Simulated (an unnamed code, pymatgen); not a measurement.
# From a powder pattern to the unit cell

Radiation: neutrons of λ = 1.909 Å. One phase. Its formula is W2AlLi2. Its calculated density is 9.00 g/cm³.

Simulated with pymatgen: kinematic powder neutron diffraction, constant wavelength, bound coherent scattering lengths of natural elements, Lorentz factor 1/(sin² θ cos θ), nuclear scattering alone; isotropic B of 0.84 Å² (W), 1.3 Å² (Al) and 1.62 Å² (Li). Listed are lines of intensity 0.1 or more between 5° and 80°, the first 20.

```
2θ (°)      I
16.819  100.0
26.693   13.7
34.014    2.7
36.111   28.9
42.220    7.5
45.763    7.8
50.448   17.5
50.648   21.4
50.661   19.6
51.941    8.7
52.046    2.4
54.991   19.8
55.262    5.2
55.311    7.9
56.722   15.9
63.553    1.7
67.659   18.9
67.804    4.9
67.857    7.0
69.081    6.1
```

Find the lattice, the cell and the symmetry.

A cell with monoclinic axes accounts for every line: 1/d² = h²a*² + k²b*² + l²c*² + 2hl a*c* cos β*. Least squares over the listed lines gives a*² = 0.005869, b*² = 0.052620, c*² = 0.142375 and 2a*c* cos β* = 0.000047 Å⁻².

| 2θ (°) | 1/d² obs | hkl | 1/d² calc |
| --- | --- | --- | --- |
| 16.819 | 0.02348 | 200 | 0.02348 |
| 26.693 | 0.05849 | 110 | 0.05849 |
| 34.014 | 0.09390 | 400 | 0.09390 |
| 36.111 | 0.10544 | 310 | 0.10544 |
| 42.220 | 0.14238 | 001 | 0.14238 |
| 45.763 | 0.16594 | 201 | 0.16595 |
| 50.448 | 0.19934 | 510 | 0.19934 |
| 50.648 | 0.20082 | 1 1 -1 | 0.20082 |
| 50.661 | 0.20091 | 111 | 0.20091 |
| 51.941 | 0.21048 | 020 | 0.21048 |
| 52.046 | 0.21127 | 600 | 0.21128 |
| 54.991 | 0.23395 | 220 | 0.23396 |
| 55.262 | 0.23608 | 4 0 -1 | 0.23609 |
| 55.311 | 0.23647 | 401 | 0.23647 |
| 56.722 | 0.24767 | 3 1 -1 | 0.24767 |
| 63.553 | 0.30438 | 420 | 0.30438 |
| 67.659 | 0.34019 | 710 | 0.34019 |
| 67.804 | 0.34148 | 5 1 -1 | 0.34148 |
| 67.857 | 0.34195 | 511 | 0.34195 |
| 69.081 | 0.35286 | 021 | 0.35286 |

Cell: a = 13.0535 Å, b = 4.3594 Å, c = 2.6502 Å, β = 90.05°; volume 150.8 Å³. Other choices of a and c in the same plane describe the same lattice.

All indices obey h+k=2n, so the lattice is C-centred (C). The space group sets no further condition on zones or rows. Absences alone leave C2, Cm and C2/m; intensities must choose among them.

Z = ρV/(1.6605 M) = 9.00 × 150.8/(1.6605 × 408.54) = 2.00, so Z = 2.

Structure used (W2AlLi2, C2/m (no. 12)):

| site | atom | x | y | z | occupancy |
| --- | --- | --- | --- | --- | --- |
| 4i | W/Al | 0.5932 | 0 | 0.5666 | 0.75/0.25 |
| 2a | Al/W | 0 | 0 | 0 | 0.5/0.5 |
| 4i | Li | 0.7028 | 1/2 | 0.0861 | 1 |

The structure is made up (other elements in a known structure type) and was relaxed with DFT (PBEsol) in that symmetry; it need not be stable. For this simulation it was changed by hand, without relaxation: 0.5 of the Al on site 2 is exchanged with W of site 1.

What the underlying runs cost (Li2AlW2), all on 4 threads of Intel Xeon Platinum 8375C at 2.90GHz (Ice Lake), shared host:

| program | run | level | atoms | k-mesh | cutoff | wall time |
| --- | --- | --- | --- | --- | --- | --- |
| pymatgen | neutron powder pattern | – | – | – | – | 1.3 s |
| unnamed code | cell relaxation | PBEsol | 5 | 7×7×9 | 420 eV | 39 s |

[Logs are printed without paths, hosts, clocks, repeated set-up lines and the standing remarks that a program may print on its own settings, such as how far it seeks lower states.]

[A formula made up here can match a known compound.]
